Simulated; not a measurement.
# Slab bands of 1 layer of Cu on Au(111)

Wanted: the bands of 1 layer of Cu on Au(111), and its levels against the vacuum.

Program: an electronic-structure code. Level of theory: plane-wave DFT, PBE, built-in PAW, in the first sound run; inputs show where later runs differ. Results are calculated unless marked as measured.

## (1) The structure

The cell holds 9 atoms: 8 Au and 1 Cu. Its edges and angles: a = 2.885 Å, b = 2.885 Å, c = 36.845 Å, α = 90.0°, β = 90.0°, γ = 60.0°. Vacuum lies along c.

## (2) Relaxing the slab

The structure is relaxed first, because levels and dipoles at a surface follow the positions of the outer atoms.

File input.yaml:

```yaml
crystal:
  lattice:
    - [2.8849956672, 0.0, 0.0]
    - [1.4424978336, 2.4984795376, 0.0]
    - [0.0, 0.0, 36.8447127863]
  atoms:
    - { symbol: Au, position: [0.3333333333, 0.3333333333, 0.244268426] }
    - { symbol: Au, position: [0.6666666667, 0.6666666667, 0.3082013195] }
    - { symbol: Au, position: [0.0, 0.0, 0.372134213] }
    - { symbol: Au, position: [0.3333333333, 0.3333333333, 0.4360671065] }
    - { symbol: Au, position: [0.6666666667, 0.6666666667, 0.5] }
    - { symbol: Au, position: [0.0, 0.0, 0.5639328935] }
    - { symbol: Au, position: [0.3333333333, 0.3333333333, 0.627865787] }
    - { symbol: Au, position: [0.6666666667, 0.6666666667, 0.6917986805] }
    - { symbol: Cu, position: [0.0, 0.0, 0.755731574] }
kpoints:
  mp_grid: { grid: [18, 18, 1] }
hamiltonian:
  xc: pbe
scf:
  occupations: { method: fermi_dirac, width: 0.1 }
  convergence: { dr2_threshold: 1.0e-08 }
efield:
  axis: 3
  dipole_correction: true
  ramp_position: 0.97
  ramp_width: 0.06
relax:
  f_tol: 0.01
  max_steps: 60
  constraints: [{ sites: [2, 3, 4, 5] }]
output:
  write_potential: true
  write_density: true
  volumetric_format: npy
```

The run is started by

```bash
dft run input.yaml --threads 4 --pin off --max-ram 12288MiB --backend cpu --events-out ev --progress --plain --runs-dir out
```

Numbers of over 12 decimals in the logs are rounded to 6 here.

The program printed:

```text
Engine: dft, aarch64-unknown-linux-gnu
Pseudopotentials: kind: paw
Pseudopotential: Au, paw, valence charge 19, recommended cutoff 420 eV (normal), Au.paw
Pseudopotential: Cu, paw, valence charge 19, recommended cutoff 420 eV (normal), Cu.paw
Functional definition: PBE
  parameter kappa = 0.804
  parameter beta = 0.066725
  exchange = pbe_x(kappa = kappa, mu = beta*pi^2/3)
  correlation = pbe_c(beta = beta)
Crystal: 9 atoms, lattice volume = 265.580 Å³
Basis set: ecut = 420 eV, 5199 PW (Γ), exchange–correlation on 40×40×500 points (8 copies of the dense FFT grid, shifted against one another)
Bands: 103, of which v1, the nominal top of the filled ones, is band 86 counted from 1 (85 counted from 0)
Symmetry: 6 space group operations
Space group: P3m1 (ITA 156), of the structure as read, at distance tolerance 6.4e-5 Å
k-points: 37 of 324 (time reversal used)
Non-local potential: Au, projectors of the file, l = 0: 3, l = 1: 2, l = 2: 2, l = 3: 1
Non-local potential: Cu, projectors of the file, l = 0: 3, l = 1: 2, l = 2: 3, l = 3: 1
PAW form: soft (Blöchl's): semilocal exchange-correlation on the pseudo side does not see the compensation charge
PAW one-centre angular grid: Au, 590 points (default); XC on 64 Gauss nodes
PAW one-centre angular grid: Cu, 590 points (default); XC on 64 Gauss nodes
Initial density: superposition of atomic densities (neutral atoms: chi_scale 0, normalization atom), corrected by the library's trained network
Initial wavefunctions: pseudopotential atomic-orbital guess
Functional: x = pbe(κ = 0.804, μ = 0.219515), c = pbe(β = 0.066725)
SCF iter   1: F=—  HF=-111818.542706 eV  |F-HF|=—  |Δ(HF+E_count)|=         —  Δρ=4.75e-3  dr2=2.96e0  ethr=1.77e-3  p=0.007 e·Å  D=4.76e-3 V/Å  ΔV_dip=-0.18 eV  dr2_dipole=1.76e-1  V_vac-E_F(+/−)=4.42/4.60 eV  ⟨swp⟩=6.5  Hψ=14898  notcnv=0  defer=163
efield: sawtooth ramp at fractional position 0.9700 (set: `efield.ramp_position`, or a place that a band, a saddle search or an elastic batch's reference lends), width 0.0600; the density the first Hamiltonian is built on has a dipole p = 0.007 e·Å; the dipole correction subtracts the counter field D = 4.76e-3 V/Å, which shifts the + side's vacuum level by -0.18 eV against the − side's; the planar-averaged density in the ramp window peaks in size at 1.8e-5 e/Å³
preconditioner: auto → LDOS  [metal: Δε(μ)=0.037 eV  Ē_g=9.437 eV  σ=0.100 eV  W_gap=0.09  n_scr=46 (ndim 8)  ℏωp=22.7 eV  f_vac=0.408  D(μ)=3.39/eV (n_scr^D=16)  β→1.0]
SCF iter   2: F=—  HF=-111818.489267 eV  |F-HF|=—  |Δ(HF+E_count)|=   5.34e-2  Δρ=1.67e-3  dr2=2.53e-2  ethr=1.73e-3  p=0.019 e·Å  D=1.29e-2 V/Å  ΔV_dip=-0.48 eV  dr2_dipole=1.12e-4  V_vac-E_F(+/−)=4.66/5.13 eV  ⟨swp⟩=1.7  Hψ=4522  notcnv=0  defer=175
SCF iter   3: F=—  HF=-111818.492638 eV  |F-HF|=—  |Δ(HF+E_count)|=   3.37e-3  Δρ=2.49e-3  dr2=1.81e-2  ethr=1.48e-5  p=0.015 e·Å  D=1.05e-2 V/Å  ΔV_dip=-0.39 eV  dr2_dipole=6.49e-7  V_vac-E_F(+/−)=4.70/5.09 eV  ⟨swp⟩=2.3  Hψ=6966  notcnv=0  defer=187
SCF iter   4: F=—  HF=-111818.491081 eV  |F-HF|=—  |Δ(HF+E_count)|=   1.56e-3  Δρ=2.12e-3  dr2=8.43e-3  ethr=1.06e-5  p=0.018 e·Å  D=1.26e-2 V/Å  ΔV_dip=-0.46 eV  dr2_dipole=9.72e-4  V_vac-E_F(+/−)=4.68/5.14 eV  ⟨swp⟩=2.0  Hψ=6932  notcnv=0  defer=187
SCF iter   5: F=—  HF=-111818.489916 eV  |F-HF|=—  |Δ(HF+E_count)|=   1.16e-3  Δρ=5.34e-4  dr2=7.87e-4  ethr=4.93e-6  p=0.018 e·Å  D=1.25e-2 V/Å  ΔV_dip=-0.46 eV  dr2_dipole=1.29e-4  V_vac-E_F(+/−)=4.69/5.15 eV  ⟨swp⟩=2.0  Hψ=4935  notcnv=0  defer=177
SCF iter   6: F=—  HF=-111818.489791 eV  |F-HF|=—  |Δ(HF+E_count)|=   1.25e-4  Δρ=1.86e-4  dr2=9.79e-5  ethr=4.61e-7  p=0.018 e·Å  D=1.23e-2 V/Å  ΔV_dip=-0.45 eV  dr2_dipole=3.85e-5  V_vac-E_F(+/−)=4.69/5.15 eV  ⟨swp⟩=2.1  Hψ=5157  notcnv=0  defer=177
SCF iter   7: F=—  HF=-111818.489697 eV  |F-HF|=—  |Δ(HF+E_count)|=   9.36e-5  Δρ=1.37e-5  dr2=2.08e-6  ethr=5.72e-8  p=0.018 e·Å  D=1.23e-2 V/Å  ΔV_dip=-0.45 eV  dr2_dipole=1.03e-6  V_vac-E_F(+/−)=4.70/5.15 eV  ⟨swp⟩=2.0  Hψ=6531  notcnv=0  defer=177
SCF iter   8: F=—  HF=-111818.489573 eV  |F-HF|=—  |Δ(HF+E_count)|=   1.25e-4  Δρ=7.30e-6  dr2=1.84e-7  ethr=1.22e-9  p=0.018 e·Å  D=1.23e-2 V/Å  ΔV_dip=-0.45 eV  dr2_dipole=6.56e-8  V_vac-E_F(+/−)=4.70/5.15 eV  ⟨swp⟩=2.1  Hψ=6054  notcnv=0  defer=177
SCF iter   9: F=—  HF=-111818.489573 eV  |F-HF|=—  |Δ(HF+E_count)|=   3.25e-7  Δρ=4.10e-6  dr2=1.03e-7  ethr=1.07e-10  p=0.018 e·Å  D=1.23e-2 V/Å  ΔV_dip=-0.45 eV  dr2_dipole=5.11e-8  V_vac-E_F(+/−)=4.70/5.15 eV  ⟨swp⟩=2.1  Hψ=5320  notcnv=0  defer=177
SCF iter  10: F=—  HF=-111818.489573 eV  |F-HF|=—  |Δ(HF+E_count)|=   5.53e-8  Δρ=2.19e-6  dr2=2.09e-8  ethr=6.02e-11  p=0.018 e·Å  D=1.23e-2 V/Å  ΔV_dip=-0.45 eV  dr2_dipole=1.12e-8  V_vac-E_F(+/−)=4.70/5.15 eV  ⟨swp⟩=1.6  Hψ=3808  notcnv=0  defer=177
SCF iter  11: F=-111818.489573 eV  HF=-111818.489573 eV  |F-HF|=3.09e-9  |Δ(HF+E_count)|=   3.11e-9  Δρ=3.89e-7  dr2=1.51e-9  ethr=5.85e-12  p=0.018 e·Å  D=1.23e-2 V/Å  ΔV_dip=-0.45 eV  dr2_dipole=8.59e-14  V_vac-E_F(+/−)=4.70/5.15 eV  ⟨swp⟩=9.6  Hψ=24027  notcnv=0
SCF 1 converged in 11 iterations: F = -111818.489573 eV  dr2 = 1.51e-9
  greatest PAW one-centre occupation: 1.000 electrons in one spin orbital (limit 2), on the Au atom at site 7 (counted from 0), in its partial waves of l = 0
relax step   1: F+E_penalty+E_count = -111818.48957298 eV  Δ(F+E_penalty+E_count) = +0.000e0 eV  max|allowed force component| = 1.046e0 eV/Å  Δτ_max = 0.0000 Å  (11 SCF iters, accepted)
Initial density: handed on by an earlier stage of this run
Initial wavefunctions: those handed on with the density
iter 1 solved again at ethr=2.08e-4 eV; its pass at ethr=3.10e-3 eV (dr2=3.55e-1 eV) is discarded
SCF iter   1: F=—  HF=-111818.691639 eV  |F-HF|=—  |Δ(HF+E_count)|=         —  Δρ=6.87e-3  dr2=3.43e-1  ethr=2.08e-4  p=0.018 e·Å  D=1.23e-2 V/Å  ΔV_dip=-0.45 eV  dr2_dipole=2.36e-1  V_vac-E_F(+/−)=4.71/5.16 eV  ⟨swp⟩=1.9  Hψ=14808  notcnv=0  defer=216
efield: sawtooth ramp at fractional position 0.9700 (set: `efield.ramp_position`, or a place that a band, a saddle search or an elastic batch's reference lends), width 0.0600; the density the first Hamiltonian is built on has a dipole p = 0.018 e·Å; the dipole correction subtracts the counter field D = 1.23e-2 V/Å, which shifts the + side's vacuum level by -0.45 eV against the − side's; the planar-averaged density in the ramp window peaks in size at 2.5e-5 e/Å³
preconditioner: auto → LDOS  [metal: Δε(μ)=0.012 eV  Ē_g=9.526 eV  σ=0.100 eV  W_gap=0.03  n_scr=46 (ndim 8)  ℏωp=22.7 eV  f_vac=0.406  D(μ)=3.19/eV (n_scr^D=16)  β→1.0]
[...]
SCF iter   9: F=—  HF=-111818.682394 eV  |F-HF|=—  |Δ(HF+E_count)|=   1.01e-7  Δρ=2.57e-6  dr2=4.08e-8  ethr=5.85e-12  p=0.028 e·Å  D=1.90e-2 V/Å  ΔV_dip=-0.70 eV  dr2_dipole=1.47e-8  V_vac-E_F(+/−)=4.56/5.26 eV  ⟨swp⟩=10.6  Hψ=26754  notcnv=0
SCF iter  10: F=—  HF=-111818.682394 eV  |F-HF|=—  |Δ(HF+E_count)|=   3.33e-8  Δρ=2.27e-6  dr2=2.46e-8  ethr=2.38e-11  p=0.028 e·Å  D=1.90e-2 V/Å  ΔV_dip=-0.70 eV  dr2_dipole=5.45e-9  V_vac-E_F(+/−)=4.56/5.26 eV  ⟨swp⟩=1.5  Hψ=3666  notcnv=0  defer=218
SCF iter  11: F=-111818.682394 eV  HF=-111818.682394 eV  |F-HF|=1.85e-9  |Δ(HF+E_count)|=  6.11e-10  Δρ=7.05e-7  dr2=1.43e-9  ethr=5.85e-12  p=0.028 e·Å  D=1.90e-2 V/Å  ΔV_dip=-0.70 eV  dr2_dipole=1.61e-10  V_vac-E_F(+/−)=4.56/5.26 eV  ⟨swp⟩=7.7  Hψ=23892  notcnv=0
SCF 3 converged in 11 iterations: F = -111818.682394 eV  dr2 = 1.43e-9
relax step   3: F+E_penalty+E_count = -111818.68239437 eV  Δ(F+E_penalty+E_count) = -1.417e-2 eV  max|allowed force component| = 6.417e-2 eV/Å  Δτ_max = 0.0922 Å  (11 SCF iters, accepted)
SCF iter   1: F=—  HF=-111818.683128 eV  |F-HF|=—  |Δ(HF+E_count)|=         —  Δρ=4.07e-4  dr2=4.43e-4  ethr=2.43e-6  p=0.028 e·Å  D=1.90e-2 V/Å  ΔV_dip=-0.70 eV  dr2_dipole=3.47e-5  V_vac-E_F(+/−)=4.56/5.26 eV  ⟨swp⟩=3.6  Hψ=7898  notcnv=0  defer=220
efield: sawtooth ramp at fractional position 0.9700 (set: `efield.ramp_position`, or a place that a band, a saddle search or an elastic batch's reference lends), width 0.0600; the density the first Hamiltonian is built on has a dipole p = 0.028 e·Å; the dipole correction subtracts the counter field D = 1.90e-2 V/Å, which shifts the + side's vacuum level by -0.70 eV against the − side's; the planar-averaged density in the ramp window peaks in size at 1.8e-5 e/Å³
preconditioner: auto → LDOS  [metal: Δε(μ)=0.033 eV  Ē_g=9.480 eV  σ=0.100 eV  W_gap=0.08  n_scr=46 (ndim 8)  ℏωp=22.7 eV  f_vac=0.403  D(μ)=3.23/eV (n_scr^D=16)  β→1.0]
SCF iter   2: F=—  HF=-111818.683151 eV  |F-HF|=—  |Δ(HF+E_count)|=   2.24e-5  Δρ=4.13e-4  dr2=5.69e-4  ethr=2.59e-7  p=0.028 e·Å  D=1.91e-2 V/Å  ΔV_dip=-0.70 eV  dr2_dipole=2.67e-6  V_vac-E_F(+/−)=4.55/5.26 eV  ⟨swp⟩=2.6  Hψ=7670  notcnv=0  defer=220
SCF iter   3: F=—  HF=-111818.683064 eV  |F-HF|=—  |Δ(HF+E_count)|=   8.65e-5  Δρ=3.11e-4  dr2=2.02e-4  ethr=2.59e-7  p=0.028 e·Å  D=1.91e-2 V/Å  ΔV_dip=-0.70 eV  dr2_dipole=1.34e-5  V_vac-E_F(+/−)=4.56/5.26 eV  ⟨swp⟩=2.1  Hψ=6903  notcnv=0  defer=220
SCF iter   4: F=—  HF=-111818.683036 eV  |F-HF|=—  |Δ(HF+E_count)|=   2.85e-5  Δρ=3.46e-5  dr2=1.16e-5  ethr=1.18e-7  p=0.028 e·Å  D=1.91e-2 V/Å  ΔV_dip=-0.70 eV  dr2_dipole=4.88e-7  V_vac-E_F(+/−)=4.56/5.26 eV  ⟨swp⟩=2.0  Hψ=6428  notcnv=0  defer=220
SCF iter   5: F=—  HF=-111818.682890 eV  |F-HF|=—  |Δ(HF+E_count)|=   1.46e-4  Δρ=3.13e-5  dr2=3.13e-6  ethr=6.80e-9  p=0.028 e·Å  D=1.91e-2 V/Å  ΔV_dip=-0.70 eV  dr2_dipole=6.16e-8  V_vac-E_F(+/−)=4.56/5.26 eV  ⟨swp⟩=2.0  Hψ=5256  notcnv=0  defer=220
SCF iter   6: F=—  HF=-111818.682890 eV  |F-HF|=—  |Δ(HF+E_count)|=   2.23e-7  Δρ=4.55e-6  dr2=7.94e-8  ethr=1.83e-9  p=0.028 e·Å  D=1.91e-2 V/Å  ΔV_dip=-0.70 eV  dr2_dipole=3.61e-9  V_vac-E_F(+/−)=4.56/5.26 eV  ⟨swp⟩=2.0  Hψ=4513  notcnv=0  defer=220
SCF iter   7: F=—  HF=-111818.682890 eV  |F-HF|=—  |Δ(HF+E_count)|=   8.59e-8  Δρ=1.70e-6  dr2=1.04e-8  ethr=4.64e-11  p=0.028 e·Å  D=1.91e-2 V/Å  ΔV_dip=-0.70 eV  dr2_dipole=4.92e-9  V_vac-E_F(+/−)=4.56/5.26 eV  ⟨swp⟩=2.2  Hψ=6690  notcnv=0  defer=220
SCF iter   8: F=-111818.682890 eV  HF=-111818.682890 eV  |F-HF|=9.60e-10  |Δ(HF+E_count)|=   2.00e-8  Δρ=7.27e-7  dr2=1.71e-9  ethr=5.85e-12  p=0.028 e·Å  D=1.91e-2 V/Å  ΔV_dip=-0.70 eV  dr2_dipole=6.12e-10  V_vac-E_F(+/−)=4.56/5.26 eV  ⟨swp⟩=9.1  Hψ=23457  notcnv=0
SCF 4 converged in 8 iterations: F = -111818.682890 eV  dr2 = 1.71e-9
relax step   4: F+E_penalty+E_count = -111818.68288995 eV  Δ(F+E_penalty+E_count) = -4.956e-4 eV  max|allowed force component| = 1.342e-3 eV/Å  Δτ_max = 0.0090 Å  (8 SCF iters, accepted)
NSCF: frozen V_eff on 37 k-points
the band table was solved once a step of the walk had ended and its energy, with any forces and stress, was formed, with the checks that follow a solve (19942 applications of the Hamiltonian). They found nothing against the state; the energy, forces and stress were not computed again (output.eigenvalues in the input reference)
WARN: The output density's exchange-correlation potential varies sharply where the density is thin. Do not read a vacuum level from v_tot or v_xc, or from such a field of the output density. On a cell that repeats whose density bears no net charge and no dipole along the vacuum's axis use v_es (v_loc + v_h of the components); under efield.dipole_correction with no amplitude use v_es + v_field, which holds any externa [...]
SCF converged after 8 iterations
Free energy (F): -111818.682890 eV
Harris-Foulkes:  -111818.682890 eV  (|F-HF|=9.60e-10)
Internal energy: -111818.580222 eV  (E = F + TS)
E sigma→0 (E₀):  -111818.631556 eV
Entropy (-TS):   -0.102668 eV (-11.408 meV/atom)
Fermi energy:    9.162414 eV
Dipole field:    D = 0.019097 V/Å  (p = 0.028029 e·Å, saw-weighted, corrected)
Work function:   Φ+ = 4.5575 eV   Φ− = 5.2611 eV
Levels:          The Fermi level and band energies are counted from a zero that moves with the ramp; work functions are not
--- Per-component energies (eV) ---
  E_band       = -3866.864529
  E_kinetic    = 5135.592479
  E_local      = -414517.855009  (includes V_loc(G=0)·N_el)
  E_nonlocal   = 991.765286
  E_hartree    = 205097.096490
  E_xc         = -1910.154680
  E_vxc        = -2312.642538  (∫ρ·V_xc dr)
  E_paw        = -79323.986172  (= ΣΔE_a)
  E_vpaw       = -3357.958658  (= ΣTr[D̂ρ^β])
  E_aug_tail   = 0.011847  (compensation charges beyond the density's cutoff)
  E_efield     = 0.000268  (sawtooth field / dipole correction)
  E_vefield    = 0.022498  (∫n·V_field dr)
  E_ewald      = 172708.949269
  E_smearing   = -0.102668  (= −TS)
  E_closure    = -0.000000  (closes the sum)
  Σ components = -111818.682890   (vs F -111818.682890, Δ=0.00e0)
--- Forces (eV/Å), atoms counted from 1 ---
  atom   1  Au     0.00000000     0.00000000    -0.00134197
  atom   2  Au     0.00000000     0.00000000     0.00096013
  atom   3  Au    -0.00000000    -0.00000000    -0.39527217
  atom   4  Au    -0.00000000     0.00000000    -0.00046806
  atom   5  Au    -0.00000000     0.00000000    -0.00858736
  atom   6  Au     0.00000000    -0.00000000     0.40314317
  atom   7  Au     0.00000000    -0.00000000    -0.00031998
  atom   8  Au     0.00000000    -0.00000000     0.00056643
  atom   9  Cu    -0.00000000    -0.00000000     0.00130822
  max |Σ_I F_I| component: 1.16e-5 eV/Å
--- Band table (eV; the first three rows and the last of 37) ---
  k-point 0: bands = [... 82 lower, 7.1658, 7.1658, 7.1961, 7.1961, 7.2508, 7.6507, 7.6507, 8.7117, ... 13 higher]
  k-point 1: bands = [... 82 lower, 7.1023, 7.1693, 7.2078, 7.2309, 7.5848, 7.6533, 7.7871, 8.9648, ... 13 higher]
  k-point 2: bands = [... 82 lower, 7.1751, 7.1786, 7.2447, 7.4466, 7.6463, 7.6601, 8.3883, 9.4801, ... 13 higher]
  k-point 36: bands = [... 82 lower, 11.7800, 11.8012, 11.8745, 12.0770, 12.2054, 12.3203, 12.6193, 12.9065, ... 13 higher]
--- Relaxed structure (4 steps of the walk, 4 accepted, 0 SCFs on fresh bases) ---
  F+E_penalty+E_count = -111818.68288995 eV   max|allowed force component| = 1.342e-3 eV/Å
  atoms:
    - { symbol: Au, position: [0.333333, 0.333333, 0.237479] }
    - { symbol: Au, position: [0.666667, 0.666667, 0.305495] }
    - { symbol: Au, position: [0.0, 0.0, 0.372134] }
    - { symbol: Au, position: [0.333333, 0.333333, 0.4360671065] }
    - { symbol: Au, position: [0.666667, 0.666667, 0.500000] }
    - { symbol: Au, position: [0.0, 0.0, 0.563933] }
    - { symbol: Au, position: [0.333333, 0.333333, 0.630884] }
    - { symbol: Au, position: [0.666667, 0.666667, 0.697842] }
    - { symbol: Cu, position: [-1.142522176285431e-18, 0, 0.754523] }
```

The job ended after 2.4 min (4 threads of Arm Neoverse V1, shared host; peak memory 1.2 GiB).

Relaxation path:

```csv
step,energy less that of the first step (eV),largest force component (eV/Å)
1,0.0000,1.0460
2,-0.1787,0.2403
3,-0.1928,0.0642
4,-0.1933,0.0013
```

The run keeps the 6 symmetry operations that it works with, so distortions that break them were not tested.

The atoms that moved most (Å):

```csv
atom,dx,dy,dz,length
Au1,0.000,0.000,-0.250,0.250
Au8,0.000,0.000,0.223,0.223
Au7,0.000,0.000,0.111,0.111
Au2,0.000,0.000,-0.100,0.100
Cu9,0.000,0.000,-0.045,0.045
```

The relaxed structure:

```cif
data_structure
_symmetry_space_group_name_H-M 'P 1'
_symmetry_Int_Tables_number 1
_cell_length_a 2.8850
_cell_length_b 2.8850
_cell_length_c 36.8447
_cell_angle_alpha 90.000
_cell_angle_beta 90.000
_cell_angle_gamma 60.000
_cell_volume 265.58
loop_
_atom_site_label
_atom_site_type_symbol
_atom_site_fract_x
_atom_site_fract_y
_atom_site_fract_z
_atom_site_occupancy
Au1 Au 0.33333 0.33333 0.23748 1
Au2 Au 0.66667 0.66667 0.30550 1
Au3 Au 0.00000 0.00000 0.37213 1
Au4 Au 0.33333 0.33333 0.43607 1
Au5 Au 0.66667 0.66667 0.50000 1
Au6 Au 0.00000 0.00000 0.56393 1
Au7 Au 0.33333 0.33333 0.63088 1
Au8 Au 0.66667 0.66667 0.69784 1
Cu9 Cu 0.00000 0.00000 0.75452 1
```

This step gave:

```yaml
energy_at_zero_smearing: -111818.6316 eV
work_function_upper_face: 4.557 eV
work_function_lower_face: 5.261 eV
dipole_along_the_normal: 0.02803 e·Å
step_between_the_vacuum_levels: -0.7036 eV
```

The relaxation took 4 steps and lowered the energy by 0.19 eV; the largest force on the free atoms ends at 0.0013 eV/Å.

The work function of the upper face is 4.56 eV.

(Part 1 of 3 ends here.)

[Logs are printed without paths, hosts, clocks, repeated set-up lines and the standing remarks that a program may print on its own settings, such as how far it seeks lower states.]

[Hosts, paths, dates, database ids (printed as entryN), source tags and the programs' standing remarks are cut or masked in the printed files.]

[Maps of the electrostatic potential energy from the program leave out the sawtooth potential of an applied field or a dipole correction, so their vacuum need not be flat; planar profiles and work functions include it.]
